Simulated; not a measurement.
# Scatterers in a linear Ti chain, part 2 of 7

Which defect blocks the current most, and in which spin?

DFT PBE, plane waves, PAW; relaxation of a chain's period (the session's first sound run).

So far, absolute moment (μB): step 2 (relaxation of atoms and period) 3.02.

### 3. The wire at its relaxed period

This step: DFT PBE, plane waves, PAW; channels and complex bands of a perfect chain.

At the relaxed period the Bloch states of the perfect chain are found at each energy: those that move forward count the open channels, and those that decay describe how a disturbance dies away inside the wire itself. An energy step of 0.035 eV is under the 0.039 eV that the program asks for its thermal average at 300 K.

File input.yaml:

```yaml
crystal:
  lattice:
    - [7.5, 0.0, 0.0]
    - [0.0, 7.5, 0.0]
    - [0.0, 0.0, 2.6307414866]
  atoms:
    - { symbol: Ti, position: [0.5, 0.5, 0.0], spin: 1.94 }
magnetization:
  spin_polarized: true
kpoints:
  mp_grid: { grid: [1, 1, 31] }
scf:
  occupations: { method: fermi_dirac, width: 0.05 }
hamiltonian:
  xc: pbe
output:
  transmission:
    e_range: [-2, 2]
    de: 0.035
    kmesh: [1, 1]
    reduced_basis: true
    leads: [[0, 0]]
```

The run is started by

```console
dft run input.yaml --threads 4 --pin off --max-ram 8192MiB --backend cpu --events-out ev --progress --plain --runs-dir out
```

Numbers of over 12 decimals in the logs are rounded to 6 here.

What it wrote:

```text
[...]
Crystal: 1 atoms, lattice volume = 147.979 Å³
Basis set: ecut = 420 eV, 2913 PW (Γ)
Bands: 11, of which v1, the nominal top of the filled ones, is band 6 counted from 1 (5 counted from 0)
Symmetry: 16 space group operations
[...]
k-points: 16 of 31
[...]
Starting moments: Σ|m| = 1.94 μB on 1 of 1 site
[...]
SCF iter   1: F=—  HF=-2495.559752 eV  |F-HF|=—  |Δ(HF+E_count)|=         —  Δρ=1.35e-2 (↑1.35e-2 ↓8.39e-3)  dr2=1.44e0  dr2_m=2.16e-2  M=2.398 μB ∫|m|=2.398 μB  β_m=0.30  ethr=3.10e-3  ⟨swp⟩=5.2  Hψ=2077  notcnv=0
[...]
SCF iter  10: F=-2495.989899 eV  HF=-2495.989899 eV  |F-HF|=2.08e-9  |Δ(HF+E_count)|=   1.42e-8  Δρ=2.20e-6 (↑2.20e-6 ↓1.24e-6)  dr2=2.87e-9  dr2_m=3.71e-9  M=3.019 μB ∫|m|=3.019 μB  ethr=3.97e-10  ⟨swp⟩=1.9  Hψ=1041  notcnv=0
SCF 1 converged in 10 iterations: F = -2495.989899 eV  dr2 = 2.87e-9
[...]
the search or the solves at the SCF's close seem to have found levels that the self-consistency loop had missed (the run counts 4). By its estimate they hold under 1e-12 electrons; where the run keeps them, the occupations were computed again with them
transmission: 8 of 48 steps passed
transmission: 12 of 48 steps passed
[...]
transmission: 48 of 48 steps passed
SCF converged after 10 iterations
Magnetization: 3.0195 μB (7.5097 up, 4.4903 down)
Absolute magnetization: 3.0195 μB (∫|ρ↑−ρ↓|)
[...]
Per-site moments (μB) at R_I (Å): [(1.936313, 1.085181)]
Free energy (F): -2495.989899 eV
[...]
Internal energy: -2495.967363 eV  (E = F + TS)
E sigma→0 (E₀):  -2495.978631 eV
Entropy (-TS):   -0.022536 eV (-22.536 meV/atom)
Fermi energy:    -1.267585 eV
[...]
--- Band table (eV; the first three rows and the last of 32) ---
  k-point 0 ↑: bands = [... 2 lower, -35.4014, -34.8698, -4.6933, -2.4954, -1.6997, -1.6423, -0.4173, -0.4173, ... 1 higher]
  k-point 1 ↑: bands = [... 2 lower, -35.4004, -34.8789, -4.6568, -2.4754, -1.6907, -1.6338, -0.4699, -0.4699, ... 1 higher]
  k-point 2 ↑: bands = [... 2 lower, -35.3974, -34.9058, -4.5479, -2.4156, -1.6640, -1.6085, -0.6053, -0.6053, ... 1 higher]
  k-point 15 ↓: bands = [... 2 lower, -33.4214, -33.4214, -0.8914, -0.8914, 1.0622, 1.0670, 1.3299, 2.3621, ... 1 higher]
--- Transmission ---
  basis      : 497 plane waves across, 4 finite elements along
  points     : 1, standing for a mesh of 1 x 1
  filling    : by the input's occupations and mesh, since the crystals that have channels conduct as metals do. If one of these is a semiconductor, that mesh has misplaced its level
  energies   : 115 from -2.000000 to 1.990000 eV about the Fermi level, 0.035000 eV apart; the leads are filled to 0.000000 eV, and channels, transmission and decay are at -0.005000 eV
  crystal 0  : Ti1, at the sites [0, 0], period 2.6307 Å: whole cells are its period
    offset         : up to 0.0000 Å between an atom of the period and one for which it stands
    filled         : 3.7 meV over the level at which it is neutral
    channels       : 6.000000e0 up, 1.000000e0 down
    conductance    : 4.8210e14 S/m² at 300 K; may be off by some 0.0 % by where its bands' edges are placed, 0.0 % from the distance to neutral
```

Wall time 27 s (4 threads of Intel Xeon Platinum 8488C (Sapphire Rapids), shared host); peak memory 0.66 GiB.

The column dr2 measures how far the density is from self-consistency, as an energy; F and HF (Harris–Foulkes) agree once it is small.

This step gave:

```yaml
energy_at_zero_smearing: -2495.9786 eV
total_moment: 3.019 μB
absolute_moment: 3.019 μB
channels_at_the_energy_nearest_the_fermi_level_spin_up: 6
channels_at_the_energy_nearest_the_fermi_level_spin_down: 1
conductance_of_the_lead_as_this_run_defines_it: 3.500 G₀
band_gap: 0 eV
```

Open channels of the lead against energy, zero at the Fermi level:

| energy (eV) | spin up | spin down |
| --- | --- | --- |
| -2.000 | 1 | 0 |
| -1.895 | 1 | 0 |
| -1.790 | 1 | 1 |
| -1.685 | 1 | 1 |
| -1.615 | 1 | 1 |
| -1.510 | 3 | 1 |
| -1.405 | 3 | 1 |
| -1.300 | 3 | 1 |
| -1.195 | 4 | 1 |
| -1.090 | 4 | 1 |
| -0.985 | 4 | 1 |
| -0.915 | 4 | 1 |
| -0.810 | 4 | 1 |
| -0.705 | 4 | 1 |
| -0.600 | 4 | 1 |
| -0.495 | 4 | 1 |
| -0.390 | 5 | 1 |
| -0.285 | 6 | 1 |
| -0.215 | 6 | 1 |
| -0.110 | 6 | 1 |
| -0.005 | 6 | 1 |
| 0.100 | 6 | 1 |
| 0.205 | 6 | 1 |
| 0.310 | 6 | 2 |
| 0.415 | 6 | 4 |
| 0.485 | 6 | 4 |
| 0.590 | 4 | 4 |
| 0.695 | 4 | 4 |
| 0.800 | 4 | 4 |
| 0.905 | 2 | 4 |
| 1.010 | 1 | 4 |
| 1.115 | 1 | 4 |
| 1.185 | 1 | 4 |
| 1.290 | 1 | 5 |
| 1.395 | 1 | 6 |
| 1.500 | 1 | 6 |
| 1.605 | 1 | 6 |
| 1.710 | 3 | 6 |
| 1.815 | 3 | 6 |
| 1.885 | 3 | 6 |

Spin up; the slowest values at each energy, most degenerate partners merged, listed up to 1.5 1/Å. The Im kz of the slowest decaying states by energy, zero at the Fermi level:

| energy (eV) | decay 1 (Å⁻¹) | decay 2 (Å⁻¹) | decay 3 (Å⁻¹) | decay 4 (Å⁻¹) |
| --- | --- | --- | --- | --- |
| -2.000 | 0.381 | 0.473 | 0.877 | 0.914 |
| -1.790 | 0.281 | 0.405 | 0.827 | 0.864 |
| -1.615 | 0.148 | 0.337 | 0.781 | 0.818 |
| -1.405 | 0.229 | 0.720 | 0.757 | 0.999 |
| -1.195 | 0.649 | 0.688 | 0.970 | 1.10 |
| -0.985 | 0.564 | 0.605 | 0.941 | 1.08 |
| -0.810 | 0.475 | 0.520 | 0.916 | 1.05 |
| -0.600 | 0.325 | 0.383 | 0.886 | 1.03 |
| -0.390 | 0.103 | 0.854 | 0.998 | 1.18 |
| -0.215 | 0.827 | 0.973 | 1.16 | 1.31 |
| -0.005 | 0.794 | 0.942 | 1.13 | 1.29 |
| 0.205 | 0.761 | 0.910 | 1.10 | 1.27 |
| 0.415 | 0.726 | 0.877 | 1.07 | 1.25 |
| 0.590 | 0.187 | 0.210 | 0.698 | 0.848 |
| 0.800 | 0.379 | 0.386 | 0.664 | 0.812 |
| 1.010 | 0.0569 | 0.120 | 0.487 | 0.491 |
| 1.185 | 0.152 | 0.153 | 0.554 | 0.556 |
| 1.395 | 0.151 | 0.219 | 0.584 | 0.617 |
| 1.605 | 0.0955 | 0.269 | 0.568 | 0.656 |
| 1.815 | 0.311 | 0.559 | 0.609 | 0.714 |

Spin down; the slowest values at each energy, most degenerate partners merged, listed up to 1.5 1/Å. Table of Im kz of the slowest decaying states by energy, zero at the Fermi level:

| energy (eV) | decay 1 (Å⁻¹) | decay 2 (Å⁻¹) | decay 3 (Å⁻¹) | decay 4 (Å⁻¹) |
| --- | --- | --- | --- | --- |
| -2.000 | 0.175 | 0.767 | 0.831 | 1.11 |
| -1.790 | 0.731 | 0.799 | 1.08 | 1.15 |
| -1.615 | 0.699 | 0.770 | 1.06 | 1.12 |
| -1.405 | 0.659 | 0.733 | 1.02 | 1.09 |
| -1.195 | 0.617 | 0.694 | 0.990 | 1.06 |
| -0.985 | 0.572 | 0.651 | 0.955 | 1.02 |
| -0.810 | 0.532 | 0.612 | 0.924 | 0.990 |
| -0.600 | 0.479 | 0.560 | 0.884 | 0.949 |
| -0.390 | 0.419 | 0.500 | 0.841 | 0.906 |
| -0.215 | 0.362 | 0.443 | 0.803 | 0.867 |
| -0.005 | 0.278 | 0.359 | 0.752 | 0.817 |
| 0.205 | 0.154 | 0.242 | 0.696 | 0.761 |
| 0.415 | 0.632 | 0.697 | 0.842 | 0.962 |
| 0.590 | 0.570 | 0.636 | 0.811 | 0.937 |
| 0.800 | 0.480 | 0.550 | 0.773 | 0.904 |
| 1.010 | 0.359 | 0.439 | 0.732 | 0.871 |
| 1.185 | 0.193 | 0.306 | 0.695 | 0.842 |
| 1.395 | 0.647 | 0.806 | 1.04 | 1.19 |
| 1.605 | 0.593 | 0.768 | 1.01 | 1.17 |
| 1.815 | 0.527 | 0.727 | 0.971 | 1.14 |

By hand: the program gives 4.8210 × 10^14 S/m² over the cell's cross-section of 56.25 Å² = 5.625 × 10^-19 m², so one cell conducts 2.712 × 10^-4 S. Divided by G0 = 2e²/h = 7.748 × 10^-5 S this is 3.50 G0, a resistance of 3.69 kΩ.

At the computed energy nearest the Fermi level there are 6 spin-up and 1 spin-down channels, and the thermal average gives 3.50 G₀.

(Continued in part 3 of 7.)

[Logs are printed without paths, hosts, clocks, repeated set-up lines and the standing remarks that a program may print on its own settings, such as how far it seeks lower states.]

[Hosts, paths, dates, database ids (printed as entryN), source tags and the programs' standing remarks are cut or masked in the printed files.]
